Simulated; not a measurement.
# Slab bands of Cu(111)-(√3×√3)R30°-As surface alloy, part 2 of 3

Aim: the slab bands of Cu(111)-(√3×√3)R30°-As surface alloy, with their weight on the outer layers.

Plane-wave DFT, PBEsol, built-in PAW (the session's first sound run).

So far, work function, upper face (eV): step 2 (relaxing the slab) 4.54.

## 3. Bands and layer weights

Projections on the atoms tell how each level spreads over the atomic layers. In a slab this thin or layered, weight on the outer layers doesn't make a level a surface state.

Input file input.yaml:

```yaml
crystal:
  lattice:
    - [4.4213289857, 0.0, 0.0]
    - [2.2106644929, 3.8289832201, 0.0]
    - [0.0, 0.0, 26.9369378871]
  atoms:
    - { symbol: Cu, position: [1.7e-09, 0.3333333317, 0.3341137006] }
    - { symbol: Cu, position: [0.3333333317, 0.6666666667, 0.3341137006] }
    - { symbol: Cu, position: [0.6666666667, 1.7e-09, 0.3341137006] }
    - { symbol: Cu, position: [0.0, 0.0, 0.4114882886] }
    - { symbol: Cu, position: [0.3333333333, 0.3333333333, 0.4114882886] }
    - { symbol: Cu, position: [0.6666666667, 0.6666666667, 0.4114882886] }
    - { symbol: Cu, position: [0.0025495371, 0.6666666667, 0.4869921259] }
    - { symbol: Cu, position: [0.3307837962, 0.0025495371, 0.4869921259] }
    - { symbol: Cu, position: [0.6666666667, 0.3307837962, 0.4869921259] }
    - { symbol: Cu, position: [-0.0028126191, 0.3361459524, 0.5624052382] }
    - { symbol: Cu, position: [0.3361459524, 0.6666666667, 0.5624052382] }
    - { symbol: Cu, position: [0.6666666667, -0.0028126191, 0.5624052382] }
    - { symbol: Cu, position: [0.0, 0.0, 0.6392717481] }
    - { symbol: Cu, position: [0.3333333333, 0.3333333333, 0.6392717481] }
    - { symbol: As, position: [0.6666666667, 0.6666666667, 0.644054713] }
kpoints:
  mp_grid: { grid: [12, 12, 1] }
  band_path:
    path: [[0, 0, 0], [0.5, 0, 0], [0.66666667, 0.33333333, 0], [0, 0, 0]]
    npoints: 24
hamiltonian:
  xc: pbesol
scf:
  occupations: { method: fermi_dirac, width: 0.05 }
  convergence: { dr2_threshold: 1.0e-09 }
efield:
  axis: 3
  dipole_correction: true
  ramp_position: 0.97
  ramp_width: 0.06
output:
  fatbands: true
  dos: { projected: true, e_range: [-8, 5] }
  write_potential: true
  write_density: true
  volumetric_format: npy
  elf: true
```

Command:

```sh
> dft run input.yaml --threads 4 --pin off --max-ram 12288MiB --backend cpu --events-out ev --progress --plain --runs-dir out
```

Numbers of over 12 decimals in the logs are rounded to 6 here.

The log of the run:

```text
[...]
Crystal: 15 atoms, lattice volume = 456.021 Å³
Basis set: ecut = 420 eV, 8965 PW (Γ)
Bands: 169, of which v1, the nominal top of the filled ones, is band 141 counted from 1 (140 counted from 0)
Symmetry: 6 space group operations
[...]
k-points: 19 of 144 (time reversal used)
[...]
SCF iter   1: F=—  HF=-97053.340624 eV  |F-HF|=—  |Δ(HF+E_count)|=         —  Δρ=1.21e-2  dr2=4.76e-1  ethr=1.77e-3  p=0.046 e·Å  D=1.83e-2 V/Å  ΔV_dip=-0.49 eV  dr2_dipole=5.42e-5  V_vac-E_F(+/−)=4.35/4.84 eV  ⟨swp⟩=7.2  Hψ=13382  notcnv=0  defer=227
[...]
SCF iter  14: F=-97053.271826 eV  HF=-97053.271826 eV  |F-HF|=9.90e-10  |Δ(HF+E_count)|=   3.49e-9  Δρ=2.95e-7  dr2=5.09e-10  ethr=1.00e-12  p=0.037 e·Å  D=1.47e-2 V/Å  ΔV_dip=-0.40 eV  dr2_dipole=2.98e-11  V_vac-E_F(+/−)=4.56/4.96 eV  ⟨swp⟩=15.1  Hψ=13803  notcnv=0
SCF 1 converged in 14 iterations: F = -97053.271826 eV  dr2 = 5.09e-10
[...]
NSCF: frozen V_eff on 73 k-points
efield: sawtooth ramp at fractional position 0.9700 (kept from the solve that this one continues, or follows in the run), width 0.0600; the density the first Hamiltonian is built on has a dipole p = 0.037 e·Å; the dipole correction subtracts the counter field D = 1.47e-2 V/Å, which shifts the + side's vacuum level by -0.40 eV against the − side's; the planar-averaged density in the ramp window peaks in size at 1.8e-5 e/Å³
[...]
SCF converged after 14 iterations
Free energy (F): -97053.271826 eV
[...]
Internal energy: -97053.235153 eV  (E = F + TS)
E sigma→0 (E₀):  -97053.253489 eV
Entropy (-TS):   -0.036673 eV (-2.445 meV/atom)
Fermi energy:    3.741576 eV
Dipole field:    D = 0.014711 V/Å  (p = 0.037075 e·Å, saw-weighted, corrected)
Work function:   Φ+ = 4.5620 eV   Φ− = 4.9583 eV
[...]
--- Band table (eV; the first three rows and the last of 19) ---
  k-point 0: bands = [... 137 lower, 3.3180, 4.3389, 4.3389, 6.1296, 6.1296, 6.9268, 6.9444, 7.0642, ... 24 higher]
  k-point 1: bands = [... 137 lower, 3.3686, 4.0320, 4.3003, 5.6620, 6.0202, 6.3191, 6.3907, 6.6864, ... 24 higher]
  k-point 2: bands = [... 137 lower, 3.4654, 3.7898, 4.2358, 4.5342, 5.3036, 5.5475, 5.9032, 6.3414, ... 24 higher]
  k-point 18: bands = [... 137 lower, 2.2233, 2.2391, 2.2391, 2.9953, 3.6172, 3.6172, 4.5483, 5.7161, ... 24 higher]
```

The job ended after 3.3 min (4 threads of Intel Xeon Platinum 8375C at 2.90GHz (Ice Lake), shared host; peak memory 4.2 GiB).

The column dr2 measures how far the density is from self-consistency, as an energy; F and HF (Harris–Foulkes) agree once it is small.

This step gave:

* energy at zero smearing: -97053.2535 eV
* work function, upper face: 4.562 eV
* work function, lower face: 4.958 eV
* dipole along the normal: 0.03707 e·Å
* step between the vacuum levels: -0.3963 eV

The density of states has structure finer than the step of the table below, so its rows give means over 0.5 eV, whole bins alone (the curve runs from -8 to 2 eV). Peaks (eV: height): -3.28: 71.9, -3.05: 70.7, -2.92: 84.3, -2.36: 77.6, -1.71: 71.2, -1.61: 77.8, -1.48: 73.7.

Density of states against energy, zero at the Fermi level; means over each step:

energy (eV), density of states (states/eV a cell) and a bar:
```
     -7.5        2.3 
     -7.0        2.9 
     -6.5        2.2 
     -6.0        4.2 #
     -5.5        5.3 ##
     -5.0       12.4 #######
     -4.5       19.7 ############
     -4.0       26.5 ################
     -3.5       40.4 #########################
     -3.0       47.9 ##############################
     -2.5       47.4 ##############################
     -2.0       47.7 ##############################
     -1.5       39.7 #########################
     -1.0        6.2 ###
     -0.5        5.4 ##
      0.0        4.7 ##
      0.5        4.8 ##
      1.0        4.1 #
      1.5        4.4 ##
```

Projected DOS per atom over height of the atomic layer and energy from the Fermi level. Layers: Cu3 Cu3 Cu3 Cu3 Cu2As from below.

Ten even steps from '_' (0.04 states/eV) to '@' (4.85 states/eV), each cell a mean:
```
__________
__________
__________
__________
__________
__________
__________
**++--::..
@@######::
##++**##**
@@##**++==
==++******
--====++--
::======--
..::::::..
__........
__________
__________
__________
__________
__________
__________
```
Columns: height of the atomic layer (Å) from 9 to 17.3; rows upwards: energy from the Fermi level (eV) from -7.96 to 1.95.

The electronic bands at the labelled points (eV, zero at the Fermi level):

```
  point  band 138  band 139  band 140  band 141  band 142  band 143  band 144  band 145
      Γ     -0.42      0.60      0.60      2.39      2.39      3.19      3.20      3.32
halfway     -0.81     -0.17      0.25      0.46      0.71      1.18      1.70      1.88
      M     -1.27     -0.88     -0.49     -0.49      0.14      0.50      0.95      1.32
halfway     -1.36     -1.22     -0.88     -0.60     -0.42      0.38      0.90      1.48
      K     -1.52     -1.50     -1.50     -0.75     -0.12     -0.12      0.81      1.97
halfway     -0.72     -0.21     -0.19      0.36      0.48      0.90      1.59      1.79
      Γ     -0.42      0.60      0.60      2.39      2.39      3.19      3.20      3.32
```

ELF in the ca plane at fractional y = 0.667, with atoms of Cu and As within 0.2 Å of it. It is the smooth field of the valence electrons, not physical close to the nuclei.

Values, 7 rows by 16 columns, each cell a mean:
```
0.24 0.20 0.22 0.28 0.31 0.25 0.23 0.38 0.57 0.42 0.07 0.00 0.00 0.00 0.00 0.00
0.25 0.28 0.29 0.22 0.20 0.24 0.28 0.50 0.45 0.65 0.16 0.01 0.00 0.00 0.00 0.00
0.25 0.37 0.38 0.26 0.25 0.22 0.29 0.49 0.36 0.68 0.18 0.01 0.00 0.00 0.00 0.00
0.22 0.20 0.19 0.24 0.25 0.21 0.23 0.45 0.61 0.53 0.10 0.00 0.00 0.00 0.00 0.00
0.37 0.26 0.24 0.24 0.27 0.36 0.47 0.27 0.39 0.24 0.04 0.00 0.00 0.00 0.00 0.00
0.21 0.24 0.24 0.19 0.20 0.22 0.23 0.23 0.23 0.16 0.03 0.00 0.00 0.00 0.00 0.00
0.23 0.24 0.27 0.35 0.41 0.25 0.22 0.22 0.28 0.18 0.03 0.00 0.00 0.00 0.00 0.00
```
Columns run along c (16.0 Å, from fractional 0.34 to 0.94 of the cell), rows up along a (4.4 Å). Atoms in or near the plane, at fractional coordinates: Cu at (0.41, 0.67), Cu at (0.49, 0.00), Cu at (0.56, 0.34), As at (0.64, 0.67).

Electrostatic potential energy in the ca plane at fractional y = 0.667, with atoms of Cu and As within 0.2 Å of it. With pseudopotentials it is smooth inside the atoms' cores, unlike the true potential.

Values in eV, 7 rows by 16 columns, each cell a mean:
```
  5   2   1 -23 -27   4   4   2  -3   6   8   8   8   8   8   8
  4 -24 -25   1   2   5   4  -6  -4   1   8   8   8   8   8   8
  4 -31 -32   4   5   5   4  -5   2   0   8   8   8   8   8   8
-12  -5  -5   5   4 -12 -19  -3  -8   5   8   8   8   8   8   8
-29   5   6   6   4 -29 -37   3   4   7   8   8   8   8   8   8
-12   4   4  -4  -6 -12 -18   4   4   7   8   8   8   8   8   8
  5   5   4 -29 -34   3   4   5   4   7   8   8   8   8   8   8
```
Columns run along c (16.0 Å, from fractional 0.34 to 0.94 of the cell; values clipped at the 3rd and 97th percentile), rows up along a (4.4 Å). Atoms in or near the plane, at fractional coordinates: Cu at (0.41, 0.67), Cu at (0.49, 0.00), Cu at (0.56, 0.34), As at (0.64, 0.67).

Valence density in the ca plane at fractional y = 0.667, with atoms of Cu and As within 0.2 Å of it. It is the smooth field of the valence electrons, not physical close to the nuclei.

Ten steps, logarithmic in the rise over the least value, from '0' (0 e/Å³) to '9' (49 e/Å³), each cell a mean:
```
00000000147852000000001100000000000000000000
00011211123421000000112210000000000000000000
00025752111100000001136521000000000000000000
00137973100000000001258741000000000000000000
00136873100000000001257631000000000000000000
21013431000000012211124320000000000000000000
63101110000000147631111110000000000000000000
84100000000001269841000000000000000000000000
74100000000001258731000000000000000000000000
31000000012211124310000000000000000000000000
10000000136641011100000000000000000000000000
00000000159962000000000000000000000000000000
```
Columns run along c (16.0 Å, from fractional 0.34 to 0.94 of the cell), rows up along a (4.4 Å). Atoms in or near the plane, at fractional coordinates: Cu at (0.41, 0.67), Cu at (0.49, 0.00), Cu at (0.56, 0.34), As at (0.64, 0.67).

The work function of the upper face is 4.56 eV.

## 4. With spin-orbit coupling

This step: plane-wave DFT, PBE, fully relativistic PAW with spin-orbit coupling.

Heavy atoms split their bands by spin-orbit coupling, so the bands are run again with fully relativistic files.

input.yaml: that of step 3 with these lines changed.

```diff
@@ -21,12 +21,11 @@
     - { symbol: As, position: [0.6666666667, 0.6666666667, 0.644054713] }
-kpoints:
-  mp_grid: { grid: [12, 12, 1] }
-  band_path:
-    path: [[0, 0, 0], [0.5, 0, 0], [0.66666667, 0.33333333, 0], [0, 0, 0]]
-    npoints: 24
 hamiltonian:
-  xc: pbesol
+  xc: pbe
+  pseudopotentials: { kind: paw_fr }
+magnetization:
+  noncollinear: true
+  spin_orbit: true
 scf:
   occupations: { method: fermi_dirac, width: 0.05 }
-  convergence: { dr2_threshold: 1.0e-09 }
+  convergence: { dr2_threshold: 1.0e-08 }
 efield:
@@ -38,3 +37,2 @@
   fatbands: true
-  dos: { projected: true, e_range: [-8, 5] }
   write_potential: true
@@ -42,2 +40,6 @@
   volumetric_format: npy
-  elf: true
+kpoints:
+  mp_grid: { grid: [12, 12, 1] }
+  band_path:
+    path: [[0, 0, 0], [0.5, 0, 0], [0.66666667, 0.33333333, 0], [0, 0, 0]]
+    npoints: 14
```

The log of the run:

```text
[...]
non-collinear run that drives no moment, with spin-orbit: no starting moment large enough to seed its density (crystal.atoms[].spin), no starting occupations that ask for one, no magnetisation constraint and no magnetic field, so the semilocal B_xc is pinned to zero
Crystal: 15 atoms, lattice volume = 456.021 Å³
Basis set: ecut = 420 eV, 8965 PW (Γ)
Bands: 338, of which v1, the nominal top of the filled ones, is band 281 counted from 1 (280 counted from 0)
Symmetry: 6 space group operations + 6 with time reversal
[...]
k-points: 19 of 144 (time reversal used)
Projection manifold: j_resolved (fully-relativistic pseudo-atomic orbitals)
[...]
SCF iter   1: F=—  HF=-97624.048781 eV  |F-HF|=—  |Δ(HF+E_count)|=         —  Δρ=1.54e-1  dr2=6.82e1  dr2_m=0.00e0 (ungated)  ethr=3.10e-3  |M|=0.00e0 ∫|m|=0.00e0 μB  |m|>n=0.0e0 m-floor=0.0e0 τ_xc=0.0e0  β_m=1.00  p=0.000 e·Å  D=8.50e-6 V/Å  ΔV_dip=-0.00 eV  dr2_dipole=1.86e-2  V_vac-E_F(+/−)=4.35/4.35 eV  ⟨swp⟩=10.1  Hψ=36624  notcnv=0  defer=642
[...]
spin=Noncollinear: LDOS preconditioning applied to the charge; magnetization (m_x, m_y, m_z) channels mix plain (no charge-response kernel on spin).
SCF iter   2: F=—  HF=-97684.829639 eV  |F-HF|=—  |Δ(HF+E_count)|=    6.08e1  Δρ=2.87e-1  dr2=2.30e2  dr2_m=0.00e0 (ungated)  ethr=3.10e-3  |M|=0.00e0 ∫|m|=0.00e0 μB  |m|>n=0.0e0 m-floor=0.0e0 τ_xc=0.0e0  β_m=0.53  p=0.136 e·Å  D=5.39e-2 V/Å  ΔV_dip=-1.45 eV  dr2_dipole=8.82e0  V_vac-E_F(+/−)=2.65/4.11 eV  ⟨swp⟩=3.5  Hψ=16251  notcnv=0  defer=830  recentre
[...]
SCF iter  15: F=-97611.760942 eV  HF=-97611.760942 eV  |F-HF|=7.28e-11  |Δ(HF+E_count)|=   1.96e-8  Δρ=1.26e-6  dr2=5.52e-9  dr2_m=0.00e0 (ungated)  ethr=3.56e-12  |M|=0.00e0 ∫|m|=0.00e0 μB  |m|>n=0.0e0 m-floor=0.0e0 τ_xc=0.0e0  p=0.036 e·Å  D=1.45e-2 V/Å  ΔV_dip=-0.39 eV  dr2_dipole=1.79e-10  V_vac-E_F(+/−)=4.45/4.84 eV  ⟨swp⟩=13.1  Hψ=28640  notcnv=0
SCF 1 converged in 15 iterations: F = -97611.760942 eV  dr2 = 5.52e-9
[...]
SCF converged after 15 iterations
Magnetization: |M| = 0.0000 μB,  M = (+0.0000, +0.0000, +0.0000) μB
Absolute magnetization: 0.0000 μB (∫|m|)
  site 0: m = (+0.0000, +0.0000, +0.0000) μB, |m| = 0.0000 μB  (R = 1.05 Å)
  site 1: m = (+0.0000, +0.0000, +0.0000) μB, |m| = 0.0000 μB  (R = 1.05 Å)
  site 2: m = (+0.0000, +0.0000, +0.0000) μB, |m| = 0.0000 μB  (R = 1.05 Å)
  site 3: m = (+0.0000, +0.0000, +0.0000) μB, |m| = 0.0000 μB  (R = 1.03 Å)
  site 4: m = (+0.0000, +0.0000, +0.0000) μB, |m| = 0.0000 μB  (R = 1.03 Å)
  site 5: m = (+0.0000, +0.0000, +0.0000) μB, |m| = 0.0000 μB  (R = 1.04 Å)
  site 6: m = (+0.0000, +0.0000, +0.0000) μB, |m| = 0.0000 μB  (R = 1.03 Å)
  site 7: m = (+0.0000, +0.0000, +0.0000) μB, |m| = 0.0000 μB  (R = 1.03 Å)
  site 8: m = (+0.0000, +0.0000, +0.0000) μB, |m| = 0.0000 μB  (R = 1.03 Å)
  site 9: m = (+0.0000, +0.0000, +0.0000) μB, |m| = 0.0000 μB  (R = 1.04 Å)
  site 10: m = (+0.0000, +0.0000, +0.0000) μB, |m| = 0.0000 μB  (R = 1.04 Å)
  site 11: m = (+0.0000, +0.0000, +0.0000) μB, |m| = 0.0000 μB  (R = 1.04 Å)
  site 12: m = (+0.0000, +0.0000, +0.0000) μB, |m| = 0.0000 μB  (R = 1.05 Å)
  site 13: m = (+0.0000, +0.0000, +0.0000) μB, |m| = 0.0000 μB  (R = 1.05 Å)
  site 14: m = (+0.0000, +0.0000, +0.0000) μB, |m| = 0.0000 μB  (R = 1.05 Å)
Free energy (F): -97611.760942 eV
[...]
Internal energy: -97611.724749 eV  (E = F + TS)
E sigma→0 (E₀):  -97611.742846 eV
Entropy (-TS):   -0.036192 eV (-2.413 meV/atom)
Fermi energy:    3.889337 eV
Dipole field:    D = 0.014468 V/Å  (p = 0.036462 e·Å, saw-weighted, corrected)
Work function:   Φ+ = 4.4461 eV   Φ− = 4.8358 eV
[...]
--- Band table (eV; the first three rows and the last of 19) ---
  k-point 0: bands = [... 277 lower, 4.4735, 4.4739, 4.4739, 6.2674, 6.2674, 6.3235, 6.3235, 7.0760, ... 53 higher]
  k-point 1: bands = [... 277 lower, 4.1757, 4.4365, 4.4579, 5.8084, 5.8195, 6.1724, 6.1772, 6.4672, ... 53 higher]
  k-point 2: bands = [... 277 lower, 3.9442, 4.3828, 4.4060, 4.6764, 4.6856, 5.4439, 5.4632, 5.6979, ... 53 higher]
  k-point 18: bands = [... 277 lower, 2.4035, 2.4035, 2.4097, 3.1361, 3.1361, 3.7545, 3.7641, 3.7641, ... 53 higher]
```

Run time: 21 min. Hardware: 4 threads; peak memory 11 GiB; 82 min of CPU time.

This step gave:

* energy at zero smearing: -97611.7428 eV
* work function, upper face: 4.446 eV
* work function, lower face: 4.836 eV
* dipole along the normal: 0.03646 e·Å
* step between the vacuum levels: -0.3897 eV

The electronic bands at the labelled points (eV, zero at the Fermi level):

```
  point  band 279  band 280  band 281  band 282  band 283  band 284  band 285  band 286
      Γ      0.58      0.58      2.38      2.38      2.43      2.43      3.19      3.19
halfway      0.25      0.27      0.45      0.46      0.70      0.72      1.18      1.18
      M     -0.49     -0.49     -0.48     -0.48      0.14      0.14      0.50      0.50
halfway     -0.89     -0.88     -0.59     -0.59     -0.42     -0.41      0.37      0.37
      K     -1.49     -1.48     -0.75     -0.75     -0.13     -0.13     -0.13     -0.11
halfway     -0.19     -0.19      0.35      0.37      0.48      0.48      0.88      0.90
      Γ      0.58      0.58      2.38      2.38      2.43      2.43      3.19      3.19
```

The work function of the upper face is 4.45 eV.

## 5. Close to the zone centre

A Rashba splitting shows at small k, so a short path out of the zone centre is sampled finely.

input.yaml: that of step 4 with these lines changed.

```diff
@@ -42,4 +42,2 @@
   mp_grid: { grid: [12, 12, 1] }
-  band_path:
-    path: [[0, 0, 0], [0.5, 0, 0], [0.66666667, 0.33333333, 0], [0, 0, 0]]
-    npoints: 14
+  band_path: { path: [[0, 0, 0], [0.1828, 0, 0]], npoints: 30 }
```

The log of the run:

```text
[...]
Crystal: 15 atoms, lattice volume = 456.021 Å³
Basis set: ecut = 420 eV, 8965 PW (Γ)
Bands: 338, of which v1, the nominal top of the filled ones, is band 281 counted from 1 (280 counted from 0)
Symmetry: 6 space group operations + 6 with time reversal
[...]
k-points: 19 of 144 (time reversal used)
Projection manifold: j_resolved (fully-relativistic pseudo-atomic orbitals)
[...]
SCF iter   1: F=—  HF=-97624.048781 eV  |F-HF|=—  |Δ(HF+E_count)|=         —  Δρ=1.54e-1  dr2=6.82e1  dr2_m=0.00e0 (ungated)  ethr=3.10e-3  |M|=0.00e0 ∫|m|=0.00e0 μB  |m|>n=0.0e0 m-floor=0.0e0 τ_xc=0.0e0  β_m=1.00  p=0.000 e·Å  D=8.50e-6 V/Å  ΔV_dip=-0.00 eV  dr2_dipole=1.86e-2  V_vac-E_F(+/−)=4.35/4.35 eV  ⟨swp⟩=10.1  Hψ=36624  notcnv=0  defer=642
[...]
SCF iter  15: F=-97611.760942 eV  HF=-97611.760942 eV  |F-HF|=7.28e-11  |Δ(HF+E_count)|=   1.96e-8  Δρ=1.26e-6  dr2=5.52e-9  dr2_m=0.00e0 (ungated)  ethr=3.56e-12  |M|=0.00e0 ∫|m|=0.00e0 μB  |m|>n=0.0e0 m-floor=0.0e0 τ_xc=0.0e0  p=0.036 e·Å  D=1.45e-2 V/Å  ΔV_dip=-0.39 eV  dr2_dipole=1.79e-10  V_vac-E_F(+/−)=4.45/4.84 eV  ⟨swp⟩=13.1  Hψ=28640  notcnv=0
SCF 1 converged in 15 iterations: F = -97611.760942 eV  dr2 = 5.52e-9
[...]
SCF converged after 15 iterations
Magnetization: |M| = 0.0000 μB,  M = (+0.0000, +0.0000, +0.0000) μB
Absolute magnetization: 0.0000 μB (∫|m|)
  site 0: m = (+0.0000, +0.0000, +0.0000) μB, |m| = 0.0000 μB  (R = 1.05 Å)
  site 1: m = (+0.0000, +0.0000, +0.0000) μB, |m| = 0.0000 μB  (R = 1.05 Å)
  site 2: m = (+0.0000, +0.0000, +0.0000) μB, |m| = 0.0000 μB  (R = 1.05 Å)
  site 3: m = (+0.0000, +0.0000, +0.0000) μB, |m| = 0.0000 μB  (R = 1.03 Å)
  site 4: m = (+0.0000, +0.0000, +0.0000) μB, |m| = 0.0000 μB  (R = 1.03 Å)
  site 5: m = (+0.0000, +0.0000, +0.0000) μB, |m| = 0.0000 μB  (R = 1.04 Å)
  site 6: m = (+0.0000, +0.0000, +0.0000) μB, |m| = 0.0000 μB  (R = 1.03 Å)
  site 7: m = (+0.0000, +0.0000, +0.0000) μB, |m| = 0.0000 μB  (R = 1.03 Å)
  site 8: m = (+0.0000, +0.0000, +0.0000) μB, |m| = 0.0000 μB  (R = 1.03 Å)
  site 9: m = (+0.0000, +0.0000, +0.0000) μB, |m| = 0.0000 μB  (R = 1.04 Å)
  site 10: m = (+0.0000, +0.0000, +0.0000) μB, |m| = 0.0000 μB  (R = 1.04 Å)
  site 11: m = (+0.0000, +0.0000, +0.0000) μB, |m| = 0.0000 μB  (R = 1.04 Å)
  site 12: m = (+0.0000, +0.0000, +0.0000) μB, |m| = 0.0000 μB  (R = 1.05 Å)
  site 13: m = (+0.0000, +0.0000, +0.0000) μB, |m| = 0.0000 μB  (R = 1.05 Å)
  site 14: m = (+0.0000, +0.0000, +0.0000) μB, |m| = 0.0000 μB  (R = 1.05 Å)
Free energy (F): -97611.760942 eV
[...]
Internal energy: -97611.724749 eV  (E = F + TS)
E sigma→0 (E₀):  -97611.742846 eV
Entropy (-TS):   -0.036192 eV (-2.413 meV/atom)
Fermi energy:    3.889337 eV
Dipole field:    D = 0.014468 V/Å  (p = 0.036462 e·Å, saw-weighted, corrected)
Work function:   Φ+ = 4.4461 eV   Φ− = 4.8358 eV
[...]
--- Band table (eV; the first three rows and the last of 19) ---
  k-point 0: bands = [... 277 lower, 4.4735, 4.4739, 4.4739, 6.2674, 6.2674, 6.3235, 6.3235, 7.0760, ... 53 higher]
  k-point 1: bands = [... 277 lower, 4.1757, 4.4365, 4.4579, 5.8084, 5.8195, 6.1724, 6.1772, 6.4672, ... 53 higher]
  k-point 2: bands = [... 277 lower, 3.9442, 4.3828, 4.4060, 4.6764, 4.6856, 5.4439, 5.4632, 5.6979, ... 53 higher]
  k-point 18: bands = [... 277 lower, 2.4035, 2.4035, 2.4097, 3.1361, 3.1361, 3.7545, 3.7641, 3.7641, ... 53 higher]
```

Run time: 17 min. Hardware: 4 threads; peak memory 11 GiB; 68 min of CPU time.

Electronic bands along the path, in eV, zero at the Fermi level:

```
  point  band 273  band 274  band 275  band 276  band 277  band 278  band 279  band 280
      Γ     -0.64     -0.64     -0.41     -0.41      0.58      0.58      0.58      0.58
halfway     -0.66     -0.65     -0.36     -0.33      0.23      0.24      0.54      0.57
    end     -1.11     -1.08     -0.40     -0.38      0.12      0.14      0.48      0.50
```

The levels on this short path go into the next step.

(Continued in part 3 of 3.)

[Logs are printed without paths, hosts, clocks, repeated set-up lines and the standing remarks that a program may print on its own settings, such as how far it seeks lower states.]

[Hosts, paths, dates, database ids (printed as entryN), source tags and the programs' standing remarks are cut or masked in the printed files.]

[Maps of the electrostatic potential energy from the program leave out the sawtooth potential of an applied field or a dipole correction, so their vacuum need not be flat; planar profiles and work functions include it.]

[The density of states shown here was stored with 400 of the rows of the run's finer table, so its peaks can read low, often by over a quarter, or be missed, and its means over a window can be off by a tenth or more.]
